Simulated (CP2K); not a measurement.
# Near-edge X-ray absorption of formylacetonitrile by TDDFT, part 2 of 3

Wanted: line positions and strengths at the O K and N K edges of formylacetonitrile.

CP2K 2026.2; core excitations of formylacetonitrile by linear-response TDDFT with core-valence separation.

So far. Step 2 (Relaxing the start structure): The optimisation converged. Bond lengths (Å): N1–C2 1.164, C2–C3 1.455, C3–C4 1.538, C4–O5 1.212, C–H 1.098 to 1.115. Step 4 (GW2X correction, O K edge): Against PBEh(45%) in aug-cc-pVDZ, the leading line moves by +5.09 eV, to 531.47 eV.

**5. N K edge, PBEh(45%), aug-cc-pVDZ**

Level of this step: core excitations by linear-response TDDFT with core-valence separation, all-electron GAPW, PBEh(45%) (CP2K).

One atom of each bonding pattern is excited: N1 (bonded to C).

run.inp

```
&GLOBAL
  PROJECT mol
  RUN_TYPE ENERGY
  PRINT_LEVEL LOW
  PREFERRED_DIAG_LIBRARY SCALAPACK
&END GLOBAL
&FORCE_EVAL
  &DFT
    BASIS_SET_FILE_NAME EMSL_BASIS_SETS
    POTENTIAL_FILE_NAME POTENTIAL
    AUTO_BASIS RI_XAS MEDIUM
    CHARGE 0
    &MGRID
      CUTOFF 300
      REL_CUTOFF 50
      NGRIDS 5
    &END MGRID
    &QS
      METHOD GAPW
    &END QS
    &POISSON
      PERIODIC NONE
      PSOLVER WAVELET
    &END POISSON
    &SCF
      SCF_GUESS RESTART
      EPS_SCF 1.0E-07
      MAX_SCF 60
    &END SCF
    &XC
      &XC_FUNCTIONAL
        &HYB_GGA_XC_PBEH
          _BETA 0.45
        &END HYB_GGA_XC_PBEH
      &END XC_FUNCTIONAL
      &HF
        FRACTION 0.45
        &MEMORY
          MAX_MEMORY 4800
        &END MEMORY
      &END HF
    &END XC
    &XAS_TDP
      &DONOR_STATES
        DEFINE_EXCITED BY_INDEX
        ATOM_LIST 1
        STATE_TYPES 1s
        N_SEARCH 5
        LOCALIZE
      &END DONOR_STATES
      TAMM_DANCOFF T
      N_EXCITED 30
      GRID N 150 200
      &KERNEL
        RI_REGION 3
        &XC_FUNCTIONAL
          &HYB_GGA_XC_PBEH
            _BETA 0.45
          &END HYB_GGA_XC_PBEH
        &END XC_FUNCTIONAL
        &EXACT_EXCHANGE
          FRACTION 0.45
        &END EXACT_EXCHANGE
      &END KERNEL
    &END XAS_TDP
    &LOCALIZE
    &END LOCALIZE
  &END DFT
  &SUBSYS
    &CELL
      ABC 12 12 12
      PERIODIC NONE
    &END CELL
    &TOPOLOGY
      &CENTER_COORDINATES
      &END CENTER_COORDINATES
    &END TOPOLOGY
    &COORD
      N     2.199263   -0.207351   -1.172934
      C     1.316357   -0.281251   -0.418691
      C     0.157210   -0.305005    0.460094
      C    -1.007261    0.487479   -0.156254
      O    -1.677917    1.267164    0.484327
      H     0.394382    0.099163    1.452928
      H    -0.180968   -1.347914    0.586042
      H    -1.201065    0.287716   -1.235512
    &END COORD
    &KIND N
      BASIS_SET aug-cc-pVDZ
      POTENTIAL ALL
    &END KIND
    &KIND C
      BASIS_SET aug-cc-pVDZ
      POTENTIAL ALL
    &END KIND
    &KIND O
      BASIS_SET aug-cc-pVDZ
      POTENTIAL ALL
    &END KIND
    &KIND H
      BASIS_SET aug-cc-pVDZ
      POTENTIAL ALL
    &END KIND
  &END SUBSYS
&END FORCE_EVAL
```

Run with:

```
$ OMP_NUM_THREADS=2 cp2k.psmp -i run.inp -o run.out
```

Numbers of over 12 decimals in the logs are rounded to 6 here.

The log of the run:

```text
 [... SCF ...]
 Total energy:                                              -245.819461
 [...]
  # Start of calculations for donor state of type 1s for atom   1 of kind N
    The following localized MO(s) have been associated with the donor state(s)
    based on the overlap with the components of a minimal STO basis:
                                             Spin   MO index     overlap(sum)
                                                1          2          0.99363
    The next best overlap for spin 1 is 0.00000 for MO with index    1
    Mulliken population analysis retricted to the associated MO(s) yields:
                                                  Spin  MO index     charge
                                                     1         2      0.994
    Calculations done:
    First singlet XAS excitation energy (eV):                395.549693
  !===========================================================================!
  !     End of TDDFPT driven X-rays absorption spectroscopy calculations      !
  !===========================================================================!
 ENERGY| Total FORCE_EVAL ( QS ) energy [hartree]           -245.819461
```

Elapsed: 14 s, on 2 threads of Arm Neoverse V1, shared host; peak memory 1.3 GiB.

142 basis functions. The leading line of an atom is its first one with 35 % of the strongest within 2.5 eV of its lowest line over the strength cut. The first lines with a strength over 0.0015, states within 0.01 eV together:

| atom | energy (eV) | states | strength, one atom |
| --- | --- | --- | --- |
| N1 (bonded to C) | 395.55 | 1 | 0.0544 |
|  | 395.83 | 1 | 0.0546 |
|  | 401.62 | 1 | 0.0048 |
|  | 401.81 | 1 | 0.0041 |
|  | 401.99 | 1 | 0.0021 |
|  | 402.17 | 1 | 0.0018 |
|  | 403.85 | 1 | 0.0028 |

On this uncorrected scale the thresholds (GW2X ionisation energy less its shift, from the run below) lie at N1 401.2 eV; lines above them are discretised continuum.

Broadened with Gaussians of full width 0.5 eV, alike atoms added (oscillator strength per eV; rows of zeros left out):

| E (eV) | sum |
| --- | --- |
| 395.00 | 0.004 |
| 395.25 | 0.040 |
| 395.50 | 0.130 |
| 395.75 | 0.161 |
| 396.00 | 0.086 |
| 396.25 | 0.015 |
| 396.50 | 0.001 |
| 398.50 | 0.002 |
| 398.75 | 0.003 |
| 399.00 | 0.001 |
| 399.25 | 0.001 |
| 399.50 | 0.001 |
| 400.00 | 0.001 |
| 400.25 | 0.002 |
| 400.50 | 0.003 |
| 400.75 | 0.002 |
| 401.00 | 0.001 |
| 401.25 | 0.003 |
| 401.50 | 0.012 |
| 401.75 | 0.019 |
| 402.00 | 0.014 |
| 402.25 | 0.006 |
| 402.50 | 0.002 |
| 402.75 | 0.002 |
| 403.00 | 0.004 |
| 403.25 | 0.005 |
| 403.50 | 0.005 |
| 403.75 | 0.007 |
| 404.00 | 0.014 |
| 404.25 | 0.019 |
| 404.50 | 0.012 |
| 404.75 | 0.008 |
| 405.00 | 0.009 |
| 405.25 | 0.005 |
| 405.50 | 0.002 |
| 405.75 | 0.002 |
| 406.00 | 0.005 |
| 406.25 | 0.006 |
| 406.50 | 0.004 |
| 406.75 | 0.003 |
| 407.00 | 0.005 |
| 407.25 | 0.012 |

**6. GW2X correction, N K edge**

Changed: GW2X switched on. The orbitals of the earlier run with this functional and basis are copied in, so most of the SCF is skipped.

Edit run.inp of step 5 so:

```diff
@@ -64,2 +64,4 @@
       &END KERNEL
+      &GW2X
+      &END GW2X
     &END XAS_TDP
```

The log of the run:

```text
 [... SCF ...]
 Total energy:                                              -245.819461
 [...]
  # Start of calculations for donor state of type 1s for atom   1 of kind N
    The following localized MO(s) have been associated with the donor state(s)
    based on the overlap with the components of a minimal STO basis:
                                             Spin   MO index     overlap(sum)
                                                1          2          0.99363
[...]
4                        0.000049
      Final GW2X shift for this donor MO (eV):   5.539179
    Calculations done:
    First singlet XAS excitation energy (eV):                401.088872
    Ionization potentials for XPS (GW2X):                    406.749848
  !===========================================================================!
  !     End of TDDFPT driven X-rays absorption spectroscopy calculations      !
  !===========================================================================!
 ENERGY| Total FORCE_EVAL ( QS ) energy [hartree]           -244.659750
```

The job ended after 15 s (2 threads; peak memory 1.3 GiB; 25 s of CPU time).

The closing ENERGY line (-244.660 Ha) differs from the SCF total energy (-245.819 Ha); it is printed after the GW2X step and isn't used here.

Against PBEh(45%) in aug-cc-pVDZ, the leading line moves by +5.54 eV, to 401.09 eV.

| atom | GW2X shift (eV) | core ionisation energy (eV) | leading line (eV) | term value (eV) |
| --- | --- | --- | --- | --- |
| N1 | 5.54 | 406.75 | 401.09 | 5.66 |

**7. Another functional, O K edge**

Changed: functional from PBEh(45%) to BHandHLYP.

run.inp

```
&GLOBAL
  PROJECT mol
  RUN_TYPE ENERGY
  PRINT_LEVEL LOW
  PREFERRED_DIAG_LIBRARY SCALAPACK
&END GLOBAL
&FORCE_EVAL
  &DFT
    BASIS_SET_FILE_NAME EMSL_BASIS_SETS
    POTENTIAL_FILE_NAME POTENTIAL
    AUTO_BASIS RI_XAS MEDIUM
    CHARGE 0
    &MGRID
      CUTOFF 300
      REL_CUTOFF 50
      NGRIDS 5
    &END MGRID
    &QS
      METHOD GAPW
    &END QS
    &POISSON
      PERIODIC NONE
      PSOLVER WAVELET
    &END POISSON
    &SCF
      SCF_GUESS ATOMIC
      EPS_SCF 1.0E-07
      MAX_SCF 60
    &END SCF
    &XC
      &XC_FUNCTIONAL
        &HYB_GGA_XC_BHANDHLYP
        &END HYB_GGA_XC_BHANDHLYP
      &END XC_FUNCTIONAL
      &HF
        FRACTION 0.5
        &MEMORY
          MAX_MEMORY 4800
        &END MEMORY
      &END HF
    &END XC
    &XAS_TDP
      &DONOR_STATES
        DEFINE_EXCITED BY_INDEX
        ATOM_LIST 5
        STATE_TYPES 1s
        N_SEARCH 5
        LOCALIZE
      &END DONOR_STATES
      TAMM_DANCOFF T
      N_EXCITED 30
      GRID O 150 200
      &KERNEL
        RI_REGION 3
        &XC_FUNCTIONAL
          &HYB_GGA_XC_BHANDHLYP
          &END HYB_GGA_XC_BHANDHLYP
        &END XC_FUNCTIONAL
        &EXACT_EXCHANGE
          FRACTION 0.5
        &END EXACT_EXCHANGE
      &END KERNEL
    &END XAS_TDP
    &LOCALIZE
    &END LOCALIZE
  &END DFT
  &SUBSYS
    &CELL
      ABC 12 12 12
      PERIODIC NONE
    &END CELL
    &TOPOLOGY
      &CENTER_COORDINATES
      &END CENTER_COORDINATES
    &END TOPOLOGY
    &COORD
      N     2.199263   -0.207351   -1.172934
      C     1.316357   -0.281251   -0.418691
      C     0.157210   -0.305005    0.460094
      C    -1.007261    0.487479   -0.156254
      O    -1.677917    1.267164    0.484327
      H     0.394382    0.099163    1.452928
      H    -0.180968   -1.347914    0.586042
      H    -1.201065    0.287716   -1.235512
    &END COORD
    &KIND N
      BASIS_SET aug-cc-pVDZ
      POTENTIAL ALL
    &END KIND
    &KIND C
      BASIS_SET aug-cc-pVDZ
      POTENTIAL ALL
    &END KIND
    &KIND O
      BASIS_SET aug-cc-pVDZ
      POTENTIAL ALL
    &END KIND
    &KIND H
      BASIS_SET aug-cc-pVDZ
      POTENTIAL ALL
    &END KIND
  &END SUBSYS
&END FORCE_EVAL
```

The log of the run:

```text
 [... SCF ...]
 Total energy:                                              -245.952679
 [...]
  # Start of calculations for donor state of type 1s for atom   5 of kind O
    The following localized MO(s) have been associated with the donor state(s)
    based on the overlap with the components of a minimal STO basis:
                                             Spin   MO index     overlap(sum)
                                                1          1          0.99640
    The next best overlap for spin 1 is 0.00000 for MO with index    1
    Mulliken population analysis retricted to the associated MO(s) yields:
                                                  Spin  MO index     charge
                                                     1         1      0.997
    Calculations done:
    First singlet XAS excitation energy (eV):                528.967150
  !===========================================================================!
  !     End of TDDFPT driven X-rays absorption spectroscopy calculations      !
  !===========================================================================!
 ENERGY| Total FORCE_EVAL ( QS ) energy [hartree]           -245.952679
```

Elapsed: 48 s, on 2 threads; peak memory 1.3 GiB.

Against PBEh(45%) in aug-cc-pVDZ, the leading line moves by +2.59 eV, to 528.97 eV; the strength of O5's goes from 0.0476 to 0.0497. The next line of O5 over the strength cut lies 6.78 eV higher, against 6.49.

**8. Another functional, N K edge**

Changed: functional from PBEh(45%) to BHandHLYP. The orbitals of the earlier run with this functional and basis are copied in, so most of the SCF is skipped.

Edit run.inp of step 5 so:

```diff
@@ -31,8 +31,7 @@
       &XC_FUNCTIONAL
-        &HYB_GGA_XC_PBEH
-          _BETA 0.45
-        &END HYB_GGA_XC_PBEH
+        &HYB_GGA_XC_BHANDHLYP
+        &END HYB_GGA_XC_BHANDHLYP
       &END XC_FUNCTIONAL
       &HF
-        FRACTION 0.45
+        FRACTION 0.5
         &MEMORY
@@ -56,8 +55,7 @@
         &XC_FUNCTIONAL
-          &HYB_GGA_XC_PBEH
-            _BETA 0.45
-          &END HYB_GGA_XC_PBEH
+          &HYB_GGA_XC_BHANDHLYP
+          &END HYB_GGA_XC_BHANDHLYP
         &END XC_FUNCTIONAL
         &EXACT_EXCHANGE
-          FRACTION 0.45
+          FRACTION 0.5
         &END EXACT_EXCHANGE
```

The log of the run:

```text
 [... SCF ...]
 Total energy:                                              -245.952679
 [...]
  # Start of calculations for donor state of type 1s for atom   1 of kind N
    The following localized MO(s) have been associated with the donor state(s)
    based on the overlap with the components of a minimal STO basis:
                                             Spin   MO index     overlap(sum)
                                                1          2          0.99365
    The next best overlap for spin 1 is 0.00000 for MO with index    1
    Mulliken population analysis retricted to the associated MO(s) yields:
                                                  Spin  MO index     charge
                                                     1         2      0.994
    Calculations done:
    First singlet XAS excitation energy (eV):                397.601249
  !===========================================================================!
  !     End of TDDFPT driven X-rays absorption spectroscopy calculations      !
  !===========================================================================!
 ENERGY| Total FORCE_EVAL ( QS ) energy [hartree]           -245.952679
```

It took 16 s on 2 threads; peak memory 1.3 GiB.

Against PBEh(45%) in aug-cc-pVDZ, the leading line moves by +2.05 eV, to 397.60 eV. The next line of N1 over the strength cut lies 0.08 eV higher, against 0.28.

**9. Another basis, O K edge**

Changed: basis from aug-cc-pVDZ to 6-31G*.

run.inp

```
&GLOBAL
  PROJECT mol
  RUN_TYPE ENERGY
  PRINT_LEVEL LOW
  PREFERRED_DIAG_LIBRARY SCALAPACK
&END GLOBAL
&FORCE_EVAL
  &DFT
    BASIS_SET_FILE_NAME EMSL_BASIS_SETS
    POTENTIAL_FILE_NAME POTENTIAL
    AUTO_BASIS RI_XAS MEDIUM
    CHARGE 0
    &MGRID
      CUTOFF 300
      REL_CUTOFF 50
      NGRIDS 5
    &END MGRID
    &QS
      METHOD GAPW
    &END QS
    &POISSON
      PERIODIC NONE
      PSOLVER WAVELET
    &END POISSON
    &SCF
      SCF_GUESS ATOMIC
      EPS_SCF 1.0E-07
      MAX_SCF 60
    &END SCF
    &XC
      &XC_FUNCTIONAL
        &HYB_GGA_XC_PBEH
          _BETA 0.45
        &END HYB_GGA_XC_PBEH
      &END XC_FUNCTIONAL
      &HF
        FRACTION 0.45
        &MEMORY
          MAX_MEMORY 4800
        &END MEMORY
      &END HF
    &END XC
    &XAS_TDP
      &DONOR_STATES
        DEFINE_EXCITED BY_INDEX
        ATOM_LIST 5
        STATE_TYPES 1s
        N_SEARCH 5
        LOCALIZE
      &END DONOR_STATES
      TAMM_DANCOFF T
      N_EXCITED 30
      GRID O 150 200
      &KERNEL
        RI_REGION 3
        &XC_FUNCTIONAL
          &HYB_GGA_XC_PBEH
            _BETA 0.45
          &END HYB_GGA_XC_PBEH
        &END XC_FUNCTIONAL
        &EXACT_EXCHANGE
          FRACTION 0.45
        &END EXACT_EXCHANGE
      &END KERNEL
    &END XAS_TDP
    &LOCALIZE
    &END LOCALIZE
  &END DFT
  &SUBSYS
    &CELL
      ABC 12 12 12
      PERIODIC NONE
    &END CELL
    &TOPOLOGY
      &CENTER_COORDINATES
      &END CENTER_COORDINATES
    &END TOPOLOGY
    &COORD
      N     2.199263   -0.207351   -1.172934
      C     1.316357   -0.281251   -0.418691
      C     0.157210   -0.305005    0.460094
      C    -1.007261    0.487479   -0.156254
      O    -1.677917    1.267164    0.484327
      H     0.394382    0.099163    1.452928
      H    -0.180968   -1.347914    0.586042
      H    -1.201065    0.287716   -1.235512
    &END COORD
    &KIND N
      BASIS_SET 6-31G*
      POTENTIAL ALL
    &END KIND
    &KIND C
      BASIS_SET 6-31G*
      POTENTIAL ALL
    &END KIND
    &KIND O
      BASIS_SET 6-31G*
      POTENTIAL ALL
    &END KIND
    &KIND H
      BASIS_SET 6-31G*
      POTENTIAL ALL
    &END KIND
  &END SUBSYS
&END FORCE_EVAL
```

The log of the run:

```text
 [... SCF ...]
 Total energy:                                              -245.780400
 [...]
  # Start of calculations for donor state of type 1s for atom   5 of kind O
    The following localized MO(s) have been associated with the donor state(s)
    based on the overlap with the components of a minimal STO basis:
                                             Spin   MO index     overlap(sum)
                                                1          1          0.99855
    The next best overlap for spin 1 is 0.00000 for MO with index    1
    Mulliken population analysis retricted to the associated MO(s) yields:
                                                  Spin  MO index     charge
                                                     1         1      0.999
    Calculations done:
    First singlet XAS excitation energy (eV):                526.358518
  !===========================================================================!
  !     End of TDDFPT driven X-rays absorption spectroscopy calculations      !
  !===========================================================================!
 ENERGY| Total FORCE_EVAL ( QS ) energy [hartree]           -245.780400
```

The job ended after 30 s (2 threads; peak memory 1 GiB).

Against PBEh(45%) in aug-cc-pVDZ, the leading line moves by -0.02 eV, to 526.36 eV. The next line of O5 over the strength cut lies 6.79 eV higher, against 6.49.

| atom | energy (eV) | states | strength, one atom |
| --- | --- | --- | --- |
| O5 (bonded to C) | 526.36 | 1 | 0.0476 |
|  | 533.15 | 1 | 0.0054 |
|  | 534.92 | 1 | 0.0047 |
|  | 535.99 | 1 | 0.0123 |

[end of part 2 of 3]

[Banner, clock and machine lines of the logs are left out without a mark of their own.]

[Logs are printed without paths, hosts, clocks, repeated set-up lines and the standing remarks that a program may print on its own settings, such as how far it seeks lower states.]

[Hosts, paths, dates, database ids (printed as entryN), source tags and the programs' standing remarks are cut or masked in the printed files.]
